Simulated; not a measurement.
# Gaps and forces of random alloy of the tetragonal HfO2 with Si on Hf sites line, x = 0.125 (96 atoms) up the ladder of functionals, part 3 of 3

Aim: see how levels and forces of random alloy of the tetragonal HfO2 with Si on Hf sites line, x = 0.125 (96 atoms) change from semilocal to hybrid functionals, and at what cost.

Kohn-Sham DFT, PBE, PAW (set soft_2), plane waves.

The cell: 28 Hf, 64 O and 4 Si. The host structure and its lattice constant were typed by rule, without a check against the phase diagram. Only the Γ point is sampled, in a cell whose shortest periodic width is 10 Å. Spin–orbit coupling is left out.

So far. Step 5 (Functional LDA): Forces differ from the reference by 86 meV/Å r.m.s., 11 % of their size; the pressure by -14 GPa and the gap by -0.093 eV. Step 6 (Functional PBEsol): Forces differ from the reference by 42 meV/Å r.m.s., 5.3 % of their size; the pressure by -7.6 GPa and the gap by -0.032 eV.

## 8. The reference in detail

The comparisons rest on this run, so its electronic structure is set out here.

Length of the force by element:

```
element  coordination  atoms  mean length of the force (eV/Å)  spread   least   most
     Hf           all     28                            0.805   0.316   0.342   1.53
      O           all     64                             1.14    1.04  0.0898   3.51
     Si           all      4                            0.616   0.215   0.314  0.920
```

Löwdin charges by element (they lack the spilled electrons, 0.033 e an atom on average):

| element | coordination | atoms | mean charge (e) | spread | least | most |
| --- | --- | --- | --- | --- | --- | --- |
| Hf | all | 28 | 1.44 | 0.0072 | 1.43 | 1.46 |
| O | all | 64 | -0.666 | 0.0078 | -0.689 | -0.642 |
| Si | all | 4 | 1.38 | 0.0087 | 1.37 | 1.39 |

Density of states as counts of states in windows of 1 eV (from the Fermi level), total and the larger projections:

| from (eV) | to (eV) | total | O p | Hf d | Hf f |
| --- | --- | --- | --- | --- | --- |
| -14 | -11 | 0.0 | 0.0 | 0.0 | 0.0 |
| -11 | -10 | 334.1 | 1.2 | 0.2 | 332.2 |
| -10 | -9 | 57.9 | 0.2 | 0.0 | 57.5 |
| -9 | -8 | 0.0 | 0.0 | 0.0 | 0.0 |
| -8 | -7 | 4.0 | 2.0 | 0.3 | 0.0 |
| -7 | -6 | 4.0 | 2.0 | 0.2 | 0.0 |
| -6 | -5 | 14.8 | 9.8 | 3.0 | 0.0 |
| -5 | -4 | 60.9 | 43.7 | 13.0 | 0.2 |
| -4 | -3 | 72.7 | 54.9 | 12.1 | 0.3 |
| -3 | -2 | 80.8 | 67.0 | 8.7 | 0.3 |
| -2 | -1 | 62.6 | 55.1 | 4.6 | 0.3 |
| -1 | 0 | 81.1 | 74.0 | 4.9 | 0.3 |
| 0 | 1 | 3.1 | 3.0 | 0.1 | 0.0 |
| 1 | 2 | 0.0 | 0.0 | 0.0 | 0.0 |
| 2 | 3 | 4.9 | 1.9 | 0.7 | 0.0 |
| 3 | 4 | 3.1 | 1.3 | 0.3 | 0.0 |
| 4 | 5 | 4.3 | 0.4 | 3.5 | 0.0 |

The curve was stored every 0.100 eV, coarse against its broadening of 0.08 eV, so these counts are rough.

With fixed occupations the program's Fermi level is the highest filled level; weight inside the gap is the broadening of levels at its edges.

Between -26 and -14 eV lie 128 more states.

The stored curve holds about 904 of the 1128 electrons; the rest, give or take the few that broadening carries across the Fermi level, lie in deeper levels below its range.

The levels nearest the highest filled one (over half full), pooled over k-points and spins:

```csv
level less the highest filled one (eV),occupation
-0.0933,2
-0.08,2
-0.0652,2
-0.0472,2
-0.0124,2
0,2
2.24,0
2.39,0
3.01,0
3.07,0
4.78,0
4.88,0
```

Valence density in the ac plane at fractional y = 0.124, with atoms of Hf and Si within 0.2 Å of it. It is the smooth field of the valence electrons, not physical close to the nuclei.

Ten steps, logarithmic in the rise over the least value, from '0' (0 e/Å³) to '9' (28 e/Å³), each cell a mean:
```
0000112221100000001111111000
0000146763100000001111111000
0000269985100000001100110000
0000258974100000001100110000
0000135542100000001111111000
0001111111100000011000011000
3211000000011222110000000112
7631000000014776310000000147
9841000000026998510000000269
9741000000025897410000000258
5421000000013554210000000135
1111100000011111110000001111
0001112211100000001123211000
0000146752100000001477631000
0000269984100000002699841000
0000269974100000002589741000
0000135642100000001355421000
0001111111100000011111100000
2211000000011232110000000112
7631000000014776310000000146
9841000000026998410000000269
9741000000026897410000000268
6421000000013554210000000135
1101000000111111000000001111
```
Columns run along a (10.1 Å), rows up along c (10.4 Å). Atoms in or near the plane, at fractional coordinates: Hf at (0.25, 0.37), Hf at (0.00, 0.12), Hf at (0.25, 0.87), Hf at (0.00, 0.63), Hf at (0.75, 0.38), Hf at (0.50, 0.13), Si at (0.75, 0.87), Hf at (0.50, 0.62).

Electrostatic potential energy in the ac plane at fractional y = 0.124, with atoms of Hf and Si within 0.2 Å of it. With pseudopotentials it is smooth inside the atoms' cores, unlike the true potential.

Ten even steps from '_' (-26 eV) to '@' (19 eV), each cell a mean:
```
@@@@@@@@%%##**++**%%@@@@@@@@@@@@@@@@@@%%##**##@@@@@@@@@@
@@@@@@@@##==..__..++%%@@@@@@@@@@@@@@%%++....::**@@@@@@@@
@@@@@@%%**..__..__--##@@@@@@@@@@@@@@##::______==%%@@@@@@
@@@@@@%%**..______--##@@@@@@@@@@@@@@##--______++%%@@@@@@
@@@@@@@@%%++::::--**%%@@@@@@@@@@@@@@%%##==--++##@@@@@@@@
%%@@@@@@@@%%######%%@@@@@@@@%%@@@@@@@@@@%%%%%%@@@@@@@@%%
++**%%@@@@@@@@@@@@@@@@%%##**++**%%@@@@@@@@@@@@@@@@%%##++
__..++%%@@@@@@@@@@@@@@##--..__..++%%@@@@@@@@@@@@@@##--__
..__--##@@@@@@@@@@@@%%**..__..__::##@@@@@@@@@@@@%%++..__
____==##@@@@@@@@@@@@%%**::______--##@@@@@@@@@@@@%%**::__
::==##%%@@@@@@@@@@@@@@%%++--::--**%%@@@@@@@@@@@@@@%%++--
##%%@@@@@@@@@@@@@@@@@@@@%%####%%%%@@@@@@%%%%@@@@@@@@%%##
@@@@@@@@@@##****##%%@@@@@@@@@@@@@@@@%%##++++**%%@@@@@@@@
@@@@@@@@##--..__::**%%@@@@@@@@@@@@@@##--____..++%%@@@@@@
@@@@@@%%++..__..__--##@@@@@@@@@@@@%%++..__..__--##@@@@@@
@@@@@@%%**..______--##@@@@@@@@@@@@%%**::______--##@@@@@@
@@@@@@@@##++::..--**%%@@@@@@@@@@@@@@%%++--::==**%%@@@@@@
%%@@@@@@@@%%######%%@@@@@@%%%%@@@@@@@@%%####%%@@@@@@@@@@
++**%%@@@@@@@@@@@@@@@@%%##++++**%%@@@@@@@@@@@@@@@@%%##**
__::++%%@@@@@@@@@@@@@@##--..__..++%%@@@@@@@@@@@@@@##==..
..__--##@@@@@@@@@@@@%%++..__..__--##@@@@@@@@@@@@%%++..__
____--##@@@@@@@@@@@@%%**::______--##@@@@@@@@@@@@%%**..__
::--**%%@@@@@@@@@@@@@@%%++--::==**%%@@@@@@@@@@@@@@%%++::
####%%@@@@@@@@%%@@@@@@@@%%####%%@@@@@@@@@@@@@@@@@@@@%%##
```
Columns run along a (10.1 Å; values clipped at the 3rd and 97th percentile), rows up along c (10.4 Å). Atoms in or near the plane, at fractional coordinates: Hf at (0.25, 0.37), Hf at (0.00, 0.12), Hf at (0.25, 0.87), Hf at (0.00, 0.63), Hf at (0.75, 0.38), Hf at (0.50, 0.13), Si at (0.75, 0.87), Hf at (0.50, 0.62).

Mean Löwdin charges: Hf +1.44, O -0.67, Si +1.38 e.

## 9. Structure statistics

These statistics describe the geometry on which the runs were made.

Density 9.70 g/cm³, 10.94 Å³ an atom.

Pair distribution functions g(r), in bins of 0.2 Å:

| r (Å) | total | O-O | O-Hf | O-Si | Hf-Hf | Hf-Si | Si-Si |
| --- | --- | --- | --- | --- | --- | --- | --- |
| 1.90 | 0.07 | 0.00 | 0.12 | 0.42 | 0.00 | 0.00 | 0.00 |
| 2.10 | 2.67 | 0.00 | 6.01 | 5.75 | 0.00 | 0.00 | 0.00 |
| 2.30 | 1.91 | 0.00 | 4.29 | 4.41 | 0.00 | 0.00 | 0.00 |
| 2.50 | 2.24 | 4.67 | 0.40 | 0.28 | 0.00 | 0.00 | 0.00 |
| 2.70 | 0.55 | 1.25 | 0.00 | 0.00 | 0.00 | 0.00 | 0.00 |
| 2.90 | 0.00 | 0.00 | 0.00 | 0.00 | 0.00 | 0.00 | 0.00 |
| 3.10 | 0.00 | 0.00 | 0.00 | 0.00 | 0.00 | 0.00 | 0.00 |
| 3.30 | 1.09 | 2.45 | 0.00 | 0.00 | 0.00 | 0.00 | 0.00 |
| 3.50 | 1.55 | 1.93 | 0.00 | 0.00 | 5.92 | 7.30 | 4.09 |
| 3.70 | 0.71 | 0.12 | 0.00 | 0.00 | 6.05 | 5.95 | 0.00 |
| 3.90 | 0.44 | 0.94 | 0.04 | 0.10 | 0.00 | 0.00 | 0.00 |
| 4.10 | 2.37 | 0.69 | 4.64 | 4.58 | 0.00 | 0.00 | 0.00 |
| 4.30 | 1.85 | 1.28 | 2.87 | 2.86 | 0.00 | 0.00 | 0.00 |
| 4.50 | 1.20 | 1.42 | 1.28 | 1.28 | 0.00 | 0.00 | 0.00 |
| 4.70 | 0.00 | 0.00 | 0.00 | 0.00 | 0.00 | 0.00 | 0.00 |
| 4.90 | 0.07 | 0.12 | 0.00 | 0.00 | 0.17 | 0.15 | 0.00 |
| 5.10 | 0.85 | 1.28 | 0.00 | 0.00 | 2.52 | 2.49 | 1.95 |
| 5.30 | 1.08 | 1.05 | 1.32 | 1.20 | 0.35 | 0.27 | 1.92 |
| 5.50 | 0.99 | 0.05 | 2.17 | 2.29 | 0.00 | 0.00 | 0.00 |
| 5.70 | 2.15 | 3.21 | 1.62 | 1.59 | 0.00 | 0.00 | 0.00 |
| 5.90 | 0.36 | 0.80 | 0.01 | 0.05 | 0.00 | 0.00 | 0.00 |
| 6.10 | 0.67 | 0.76 | 0.00 | 0.00 | 2.91 | 3.04 | 5.50 |
| 6.30 | 1.49 | 2.06 | 0.01 | 0.04 | 5.24 | 4.65 | 5.40 |
| 6.50 | 1.83 | 1.08 | 3.02 | 3.17 | 0.00 | 0.00 | 0.00 |
| 6.70 | 0.52 | 0.00 | 1.19 | 1.02 | 0.00 | 0.00 | 0.00 |
| 6.90 | 0.24 | 0.00 | 0.54 | 0.51 | 0.00 | 0.00 | 0.00 |
| 7.10 | 0.47 | 0.68 | 0.04 | 0.07 | 1.36 | 1.40 | 0.00 |
| 7.30 | 1.80 | 1.81 | 1.82 | 1.77 | 1.61 | 2.07 | 0.00 |

The surroundings of Si31, one of the 4 Si atoms, nearest first, numbered as they follow in the input and with coordinates relative to it.

```csv
atom,x,y,z,distance (Å),Löwdin charge (e),Fx,Fy,Fz (eV/Å)
Si31,0.00,0.00,0.00,0.00,1.38,-0.14,-0.19,-0.21
O27,1.24,-1.25,-1.03,2.04,-0.66,-1.63,1.83,1.61
O36,1.24,1.27,1.03,2.05,-0.66,-2.20,-2.21,-1.07
O81,-1.29,1.25,-1.03,2.07,-0.66,2.11,-1.68,1.37
O78,-1.28,-1.25,1.08,2.09,-0.66,2.02,1.89,-1.89
O47,1.25,1.26,-1.55,2.36,-0.67,-0.24,-0.11,0.00
O89,-1.28,-1.24,-1.54,2.36,-0.67,0.22,-0.29,-0.08
O28,1.23,-1.26,1.57,2.36,-0.66,0.17,0.20,-0.28
O82,-1.31,1.24,1.58,2.39,-0.66,0.62,0.71,-0.16
Hf25,2.50,2.53,0.01,3.55,1.43,0.07,-0.22,-0.65
Hf73,-2.53,2.50,0.04,3.56,1.43,-0.54,0.15,0.03
Hf49,-2.53,-2.52,0.01,3.57,1.46,0.63,-0.01,-0.16
Hf1,2.52,-2.53,0.00,3.58,1.45,-0.43,-0.18,0.51
```

## 10. What came out

```yaml
free_energy_per_atom: -4991.6392 eV/atom
density: 9.697 g/cm³
pressure: 2.511 GPa
r_m_s_force_component: 0.7804 eV/Å
spacing_of_highest_filled_and_lowest_empty_level: 2.236 eV
wall_time_of_the_5_dft_runs: 5 min
```

**Reading.** In order of size, the gap is 2.14 eV (LDA), 2.20 eV (PBEsol), 2.24 eV (PBE), 2.73 eV (r2SCAN) and 3.64 eV (HSE06). Among the changes of functional, dispersion, potentials or spin set against this reference, functional HSE06 moves the forces most, by 95 meV/Å r.m.s. (12 %). The gap changes by +1.40 eV with HSE06.

Filled and empty levels are parted by 2.24 eV at Γ alone; the mesh holds the band edges only if they fold onto it, so the gap at this level can be narrower or closed.

Caveats: The geometry was built by rule, was displaced at random and isn't relaxed at this level: its force components are 0.78 eV/Å r.m.s. The pressure of 2.5 GPa belongs to a cell and atoms that aren't relaxed at this level.

Measured cost of this study's runs, whether or not they are used above (SCF and DOS, Hf7SiO16, 96 atoms, k-mesh 1×1×1), all on 4 threads of AMD EPYC 9B45 (Zen 5), shared host:

| level | cutoff | wall time |
| --- | --- | --- |
| PBE | 420 eV | 14 s |
| HSE06 | 420 eV | 4.1 min |
| r2SCAN | 500 eV | 23 s |
| LDA | 420 eV | 11 s |
| PBEsol | 420 eV | 12 s |

[Logs are printed without paths, hosts, clocks, repeated set-up lines and the standing remarks that a program may print on its own settings, such as how far it seeks lower states.]

[Hosts, paths, dates, database ids (printed as entryN), source tags and the programs' standing remarks are cut or masked in the printed files.]
